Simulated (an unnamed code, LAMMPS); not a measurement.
# Glassy 57SiO2-27Al2O3-16BaO (mol %) (149 atoms): where an added charge goes, part 2 of 4

Aim: add and remove one electron in glassy 57SiO2-27Al2O3-16BaO (mol %) (149 atoms), with atoms held and relaxed, and read trapping energy and localisation.

unnamed code; Kohn-Sham DFT, PBE, PAW (set soft_1), plane waves.

The cell: 25 Si, 24 Al, 7 Ba and 93 O. The quench rate of 25 K/ps far exceeds what a furnace or splat quench reaches. The starting topology of bonds comes from the classical model. Sampling is at Γ alone, for a cell whose shortest periodic width is 13 Å. No spin–orbit coupling is included.

So far. Step 2 (Single point at the start): The r.m.s. force at the start is 1.3 eV/Å. Step 3 (Relaxation): The relaxation converged after 24 steps, 11.4 eV below its start, with a largest force component of 0.046 eV/Å.

## Step 4: Single point at the relaxed geometry

The electronic structure is read at the final geometry, in a run of its own.

input.yaml

```yaml
crystal:
  lattice:
    - [12.514, 0.0, 0.0]
    - [0.0, 12.514, 0.0]
    - [0.0, 0.0, 12.514]
  atoms:
    - { symbol: Si, position: [0.63594, 0.24298, 0.01144] }
    - { symbol: Si, position: [0.48531, 0.49516, 0.38922] }
    - { symbol: Si, position: [0.55651, 0.72926, 0.66912] }
    - { symbol: Si, position: [0.19248, 0.25055, 0.426] }
    - { symbol: Si, position: [0.60533, 0.39238, 0.81355] }
    - { symbol: Si, position: [0.88158, 0.71975, 0.89295] }
    [... 137 atom lines left out ...]
    - { symbol: O, position: [0.48056, 0.92523, 0.04651] }
    - { symbol: O, position: [0.9058, 0.69747, 0.59724] }
    - { symbol: O, position: [0.29138, 0.24712, 0.5168] }
    - { symbol: O, position: [0.62999, 0.82715, 0.36571] }
    - { symbol: O, position: [0.15921, 0.36695, 0.38596] }
    - { symbol: O, position: [0.76006, 0.03304, 0.3518] }
kpoints:
  mp_grid: { grid: [1, 1, 1] }
hamiltonian:
  xc: pbe
  pseudopotentials: { kind: paw, paw: { folder: soft_1 } }
scf:
  occupations: { method: gaussian, width: 0.025 }
output:
  forces: true
  stress: true
  populations: true
  dos:
    method: { smearing: { sigma: 0.08 } }
    de: 0.1
    projected: { site_lists: { Al: [Al], Ba: [Ba], O: [O], Si: [Si] } }
  eigenvalues: true
  write_density: true
  write_potential: true
  volumetric_format: npy
  elf: true
```

Launch:

```sh
> dft run input.yaml --threads 8 --pin off --max-ram 15872MiB --backend cpu --events-out ev --progress --plain --runs-dir out
```

Numbers of over 12 decimals in the logs are rounded to 6 here.

Log:

```text
[...]
Crystal: 149 atoms, lattice volume = 1959.695 Å³
Basis set: ecut = 420 eV, 38401 PW (Γ), exchange–correlation on 180×180×180 points (8 copies of the dense FFT grid, shifted against one another)
Bands: 549, of which v1, the nominal top of the filled ones, is band 400 counted from 1 (399 counted from 0)
Symmetry: 1 space group operations
[...]
k-points: 1
[...]
SCF iter   1: F=—  HF=-123485.573604 eV  |F-HF|=—  |Δ(HF+E_count)|=         —  Δρ=1.06e-1  dr2=2.68e2  ethr=3.10e-3  ⟨swp⟩=7.0  Hψ=2679  notcnv=0  defer=135
[...]
SCF iter  13: F=-123404.623229 eV  HF=-123404.623229 eV  |F-HF|=1.12e-8  |Δ(HF+E_count)|=   1.06e-8  Δρ=1.01e-6  dr2=1.95e-8  ethr=1.25e-11  ⟨swp⟩=7.0  Hψ=3469  notcnv=0
SCF 1 converged in 13 iterations: F = -123404.623229 eV  dr2 = 1.95e-8
[...]
SCF converged after 13 iterations
Free energy (F): -123404.623229 eV
[...]
Internal energy: -123404.623229 eV  (E = F + TS)
E sigma→0 (E₀):  -123404.623229 eV
Fermi energy:    6.712866 eV
[...]
--- Forces (eV/Å), atoms counted from 1 ---
  atom   1  Si     0.00075448     0.00133106    -0.00499495
  atom   2  Si    -0.00030999    -0.00218144     0.00467412
  atom   3  Si     0.00084487    -0.00650693     0.00110444
  atom   4  Si    -0.00057238    -0.01835449     0.01693664
  atom   5  Si    -0.00407343     0.00388131    -0.00717035
  atom   6  Si     0.00010748    -0.00372440     0.00379834
  atom   7  Si     0.00544515    -0.00330984     0.00122407
  atom   8  Si     0.00202972     0.00680845     0.00626834
  atom   9  Si     0.00181406    -0.00656806    -0.00209743
  atom  10  Si     0.00117749     0.00345288     0.00100866
  atom  11  Si     0.00396036     0.00127577    -0.00486723
  atom  12  Si     0.01108657     0.00605293     0.00111037
  atom  13  Si    -0.01285022     0.00366227     0.01010855
  atom  14  Si    -0.01262720    -0.00905970    -0.00905495
[...]
atom 148  O      0.00589047    -0.01187492    -0.00462793
  atom 149  O      0.00718217    -0.00357344     0.00027358
  max |Σ_I F_I| component: 5.94e-5 eV/Å
--- Stress (GPa, compression-positive) ---
        0.715526       0.617557      -0.159620
        0.617563       2.354912       0.431471
       -0.159620       0.431468       1.692404
  P = ⅓ Tr σ = 1.5876 GPa (15.876 kbar)
--- Band table (eV) ---
[...]
--- Löwdin populations: 149 sites ---
  site symbol       q [e]
     0     Si      2.3321
     1     Si      2.3112
     2     Si      2.3100
[...]
148      O      6.8074
  spilling = 0.011747 (of n_electrons = 800.000000)
```

It took 19 s on 8 threads of INTEL XEON PLATINUM 8581C at 2.30GHz (Emerald Rapids), shared host; peak memory 3.2 GiB.

The run gave:

```yaml
free_energy: -123404.6232 eV
free_energy_per_atom: -828.2189 eV/atom
scf_cycles: 13
pressure: 1.588 GPa
r_m_s_force_component: 0.00651 eV/Å
longest_force: 0.04815 eV/Å
fermi_energy: 6.713 eV
spacing_of_highest_filled_and_lowest_empty_level: 3.601 eV
spilling_of_the_projection: 0.01175
```

Löwdin charges by element and coordination (they lack the spilled electrons, 0.063 e an atom on average):

```
element  coordination  atoms  mean charge (e)  spread   least    most
     Al           all     24             1.30  0.0378    1.21    1.36
     Al             4     19             1.29  0.0411    1.21    1.36
     Al             5      5             1.30  0.0198    1.28    1.33
     Ba           all      7             1.93  0.0174    1.92    1.97
     Ba             6      2             1.93  0.0111    1.92    1.94
     Ba             7      2             1.93  0.0126    1.92    1.94
     Ba             8      1             1.94       0    1.94    1.94
     Ba             9      1             1.92       0    1.92    1.92
     Ba            10      1             1.97       0    1.97    1.97
      O           all     93           -0.826  0.0701   -1.00  -0.715
      O             2     36           -0.784  0.0475  -0.903  -0.729
      O             3     46           -0.838  0.0654  -0.968  -0.715
      O             4     11           -0.909  0.0544   -1.00  -0.812
     Si           all     25             1.66  0.0252    1.60    1.70
```

Density of states as counts of states in windows of 1 eV (from the Fermi level), total and the larger projections:

```
from (eV)  to (eV)  total    O p  Si p  Al p  Ba p
      -18      -17    3.8    0.0   0.0   0.5   0.0
      -17      -14    0.0    0.0   0.0   0.0   0.0
      -14      -13   19.4    0.8   0.1   0.1  18.1
      -13      -12   22.1    1.0   0.1   0.2  20.4
      -12      -11   11.6    7.0   0.5   0.1   0.6
      -11      -10   16.2   10.6   1.0   0.2   0.1
      -10       -9   18.9   13.1   1.6   0.3   0.1
       -9       -8   44.0   33.2   5.5   0.9   0.1
       -8       -7   54.0   41.7   5.3   2.5   0.2
       -7       -6   61.0   49.6   3.7   3.3   0.2
       -6       -5   91.3   79.8   2.6   4.1   0.4
       -5       -4  111.2  102.2   1.7   2.8   0.4
       -4       -3  103.4   97.6   0.9   1.6   0.4
       -3       -2   44.8   42.6   0.2   0.7   0.2
       -2       -1    2.0    1.9   0.0   0.1   0.0
       -1        1    0.0    0.0   0.0   0.0   0.0
        1        2    2.0    0.0   0.0   0.1   0.0
        2        3    5.7    0.4   0.3   0.6   0.0
        3        4   33.8    2.4   2.7   4.1   0.1
        4        5   49.1    4.0   6.0   6.7   0.1
```

The curve was stored every 0.10 eV, coarse against its broadening of 0.08 eV, so these counts are rough.

Between -26 and -18 eV lie 182 more states.

The levels nearest the highest filled one (over half full), pooled over k-points and spins:

```
level less the highest filled one (eV)  occupation
                                -0.526           2
                                -0.512           2
                                -0.450           2
                                -0.370           2
                                -0.296           2
                                     0           2
                                  3.60           0
                                  4.44           0
                                  4.76           0
                                  4.79           0
                                  4.91           0
                                  5.01           0
```

Valence density in the bc plane at fractional x = 0.285, with atoms of Si and Al and Ba and O within 0.2 Å of it. It is the smooth field of the valence electrons, not physical close to the nuclei.

Ten steps, logarithmic in the rise over the least value, from '0' (0.0 e/Å³) to '9' (6.7 e/Å³), each cell a mean:
```
00000135666653246764211011233310000
00000135655653234442111122455421000
00000125666652111221111123445421000
00000012344421012344321123333321100
00000000122322124788631235553221000
00000111235775335899742368874210000
00012222358997423566422369975200000
00113333357886322222111356753210000
00012332234443110000122333344443110
00001234554210000001356653357886310
00000246886310000002589974358997421
21100248997410000012589863235765322
32100136775310001123456532112222223
22111233332100012344323332100000122
11113565421100013454334566420000011
00125787521000012333335899731000000
00124676420000000111124798631000000
23323444210000000000113455432211011
67653111210000000001344433456653224
79864111221000000024787643579975335
67653222221000000135899643468974224
33221112211000011234676421234542112
00000011222110123444433210011110000
00000013455431246764321000111100000
```
Columns run along b (12.5 Å), rows up along c (12.5 Å). Atoms in or near the plane, at fractional coordinates: Si at (0.23, 0.65), Al at (0.17, 0.20), Ba at (0.28, 0.93), O at (0.74, 0.74), O at (0.85, 0.56), O at (0.33, 0.71), O at (0.64, 0.54), O at (0.53, 0.77), O at (0.82, 0.16), O at (0.61, 0.14), O at (0.70, 0.33), O at (0.25, 0.52).

ELF in the bc plane at fractional x = 0.285, with atoms of Si and Al and Ba and O within 0.2 Å of it. It is the smooth field of the valence electrons, not physical close to the nuclei.

Ten even steps from '0' (0.00) to '9' (0.87), each cell a mean:
```
00000169955983289986200001467630000
00000179600695147652000012588730000
00000059977994001100000122366420000
00000014677520013566510012111111100
00000000012332037988951147863111100
00000000258997227856961488897200000
00001222488579615898830597687300000
00012331279889612565200379973100000
00012322325665300000023323334564100
00000125764110000002688873279888510
00000269888510000015995795378578510
11000488569730000003897884148986200
22100157888510001222378751014531012
21001222332100014675222322100000011
00026887521000015777325888751000000
00048999851000014665238967983000000
00026999730000001221026878851000000
55422565310000000000012687422331013
99983000000000000014554322368885127
97896000010000000048988842797697238
99885112210000000048857962698797227
56541123210000000126888731268874113
11100001112100024653454300001110000
00000014789840268997310000122100000
```
Columns run along b (12.5 Å), rows up along c (12.5 Å). Atoms in or near the plane, at fractional coordinates: Si at (0.23, 0.65), Al at (0.17, 0.20), Ba at (0.28, 0.93), O at (0.74, 0.74), O at (0.85, 0.56), O at (0.33, 0.71), O at (0.64, 0.54), O at (0.53, 0.77), O at (0.82, 0.16), O at (0.61, 0.14), O at (0.70, 0.33), O at (0.25, 0.52).

Between filled and empty levels lie 3.60 eV (at Γ alone); a semilocal functional tends to put such gaps too low. In a disordered cell it changes from sample to sample, and tail or defect levels can set it. Mean Löwdin charges: Al +1.30, Ba +1.93, O -0.83, Si +1.66 e (they miss 1.2 % of the electrons, so they add up to more than the cell's charge).

## Step 5: An extra electron, atoms held

The electron count changes by one with the atoms held: a vertical process, on a uniform background, with spin and a narrow Fermi–Dirac smearing. Its energy against the neutral cell hangs on the program's zero of potential.

input.yaml

```yaml
crystal:
  lattice:
    - [12.514, 0.0, 0.0]
    - [0.0, 12.514, 0.0]
    - [0.0, 0.0, 12.514]
  atoms:
    [... the 149 atom lines of step 4 ...]
total_charge: -1
kpoints:
  mp_grid: { grid: [1, 1, 1] }
hamiltonian:
  xc: pbe
  pseudopotentials: { kind: paw, paw: { folder: soft_1 } }
scf:
  occupations: { method: fermi_dirac, width: 0.01 }
  lower_state_search: "off"
output:
  forces: true
  stress: true
  populations: true
  dos:
    method: { smearing: { sigma: 0.15 } }
    de: 0.1
    projected: { site_lists: { Al: [Al], Ba: [Ba], O: [O], Si: [Si] } }
  eigenvalues: true
  write_density: true
  write_potential: true
  volumetric_format: npy
magnetization:
  spin_polarized: true
  initial_magnetization: 1
```

Log:

```text
[...]
Crystal: 149 atoms, lattice volume = 1959.695 Å³
Basis set: ecut = 420 eV, 38401 PW (Γ), exchange–correlation on 180×180×180 points (8 copies of the dense FFT grid, shifted against one another)
Bands: 550, of which v1, the nominal top of the filled ones, is band 401 counted from 1 (400 counted from 0)
Symmetry: 1 space group operations
[...]
k-points: 1
[...]
Starting moments: Σ|m| = 1 μB on 149 of 149 sites
[...]
SCF iter   1: F=—  HF=-123476.885757 eV  |F-HF|=—  |Δ(HF+E_count)|=         —  Δρ=5.18e-2 (↑5.15e-2 ↓5.18e-2)  dr2=2.69e2  dr2_m=9.25e-2  M=1.000 μB ∫|m|=1.045 μB  β_m=1.00  ethr=3.10e-3  ⟨swp⟩=8.0  Hψ=5370  notcnv=0  defer=272
[...]
spin=Collinear: Resta preconditioning applied to the charge; magnetization (m = ρ↑ − ρ↓) channel mixes plain (no charge-response kernel on spin).
SCF iter   2: F=—  HF=-123424.466448 eV  |F-HF|=—  |Δ(HF+E_count)|=         —  Δρ=2.61e-2 (↑2.61e-2 ↓2.61e-2)  dr2=9.65e1  dr2_m=1.48e-2  M=1.000 μB ∫|m|=1.050 μB  β_m=0.30  ethr=3.10e-3  ⟨swp⟩=3.0  Hψ=2064  notcnv=0  defer=285
[...]
SCF iter   7: F=—  HF=-123396.084656 eV  |F-HF|=—  |Δ(HF+E_count)|=   5.39e-2  Δρ=7.80e-4 (↑7.80e-4 ↓6.95e-4)  dr2=2.80e-2  dr2_m=4.11e-3  M=0.852 μB ∫|m|=0.881 μB  β_m=0.30  ethr=4.33e-5  ⟨swp⟩=6.5  Hψ=1649  notcnv=0  defer=289
[...]
spin-set hold released at iteration 7 (site moments contracting): the magnetisation degrees of freedom join the quasi-Newton model from the next iteration; the mixer history was flushed
SCF iter   8: F=—  HF=-123396.098254 eV  |F-HF|=—  |Δ(HF+E_count)|=   1.36e-2  Δρ=5.99e-4 (↑5.99e-4 ↓5.02e-4)  dr2=1.73e-2  dr2_m=2.41e-3  M=0.829 μB ∫|m|=0.859 μB  β_m=0.65  ethr=3.50e-6  ⟨swp⟩=3.0  Hψ=1645  notcnv=0  defer=289
SCF iter   9: F=—  HF=-123396.124770 eV  |F-HF|=—  |Δ(HF+E_count)|=   2.65e-2  Δρ=2.22e-4 (↑2.22e-4 ↓1.70e-4)  dr2=4.82e-3  dr2_m=1.02e-4  M=0.710 μB ∫|m|=0.743 μB  β_m=0.71  ethr=2.16e-6  ⟨swp⟩=6.0  Hψ=1945  notcnv=0  defer=289
[...]
SCF iter  20: F=-123396.132821 eV  HF=-123396.132821 eV  |F-HF|=1.31e-9  |Δ(HF+E_count)|=   9.77e-7  Δρ=6.58e-7 (↑5.92e-7 ↓6.58e-7)  dr2=3.31e-8  dr2_m=2.93e-9  M=0.012 μB ∫|m|=0.012 μB  β_m=0.95  ethr=1.25e-11  ⟨swp⟩=30.5  Hψ=13158  notcnv=0
SCF iter  21: F=-123396.132821 eV  HF=-123396.132821 eV  |F-HF|=4.54e-9  |Δ(HF+E_count)|=   1.34e-7  Δρ=4.45e-7 (↑4.44e-7 ↓4.45e-7)  dr2=1.26e-8  dr2_m=1.37e-11  M=0.001 μB ∫|m|=0.001 μB  ethr=4.13e-12  ⟨swp⟩=7.0  Hψ=7558  notcnv=0
WARN: the starting moments were not kept: the SCF closed with an absolute magnetisation of 6.4e-4 μB, where they sum to 1 μB in size (149 sites). That is at most 0.1 of that sum. Measured as dr2_m measures the in/out step, that magnetisation stands 1.2e-9 eV from none, [...]
SCF 1 converged in 21 iterations: F = -123396.132821 eV  dr2 = 1.26e-8
[...]
SCF converged after 21 iterations
Magnetization: 0.0006 μB (400.5003 up, 400.4997 down)
Absolute magnetization: 0.0006 μB (∫|ρ↑−ρ↓|, with the PAW one-centre terms)
[...]
Per-site moments (μB) at R_I (Å): [(9.435364425990687e-7, 0.654347), (7.543159022754743e-7, 0.654484), (3.178092328292882e-7, 0.658876), (3.665807118203927e-7, 0.658215), (7.556133538122409e-7, 0.659805), [...]
Free energy (F): -123396.132821 eV
[...]
Internal energy: -123396.118958 eV  (E = F + TS)
E sigma→0 (E₀):  -123396.125889 eV
Entropy (-TS):   -0.013863 eV (-0.093 meV/atom)
Fermi energy:    8.494424 eV
[...]
Σ components = -123396.132821   (vs F -123396.132821, Δ=0.00e0)
--- Forces (eV/Å), atoms counted from 1 ---
  atom   1  Si    -0.04852838     0.03890185     0.04217606
  atom   2  Si    -0.00477533    -0.08909960    -0.04125731
  atom   3  Si     0.00866285    -0.00044329    -0.04229306
  atom   4  Si     0.02695459    -0.00164746     0.01084392
[...]
atom 149  O      0.03447088    -0.04129100    -0.00132760
  max |Σ_I F_I| component: 3.78e-5 eV/Å
--- Stress (GPa, compression-positive) ---
        0.900821       0.614934      -0.134505
        0.614941       2.504527       0.434379
       -0.134505       0.434376       1.903977
  P = ⅓ Tr σ = 1.7698 GPa (17.698 kbar)
--- Band table (eV) ---
[...]
--- Löwdin populations: 149 sites ---
  site symbol       q [e]    m [muB]
     0     Si      2.3411     0.0000
     1     Si      2.3196     0.0000
     2     Si      2.3156     0.0000
[...]
148      O      6.8093     0.0000
  spilling = 0.011795 (of n_electrons = 801.000000)
```

Elapsed: 46 s, on 8 threads; peak memory 5.4 GiB.

The program notes that starting moments were not kept.

An extra electron, atoms held: the energy stands 8.49 eV above that of the reference. An odd electron should give 1 μB; this run ended with the carrier shared between both spins.

The levels nearest the highest filled one (over half full), pooled over k-points and spins:

```
level less the highest filled one (eV)  occupation
                                 -3.63           1
                                 -3.63           1
                                     0         0.5
                                     0         0.5
                                 0.867           0
                                 0.867           0
                                  1.17           0
                                  1.17           0
```

(Part 2 of 4 ends here.)

[Logs are printed without paths, hosts, clocks, repeated set-up lines and the standing remarks that a program may print on its own settings, such as how far it seeks lower states.]

[Hosts, paths, dates, database ids (printed as entryN), source tags and the programs' standing remarks are cut or masked in the printed files.]
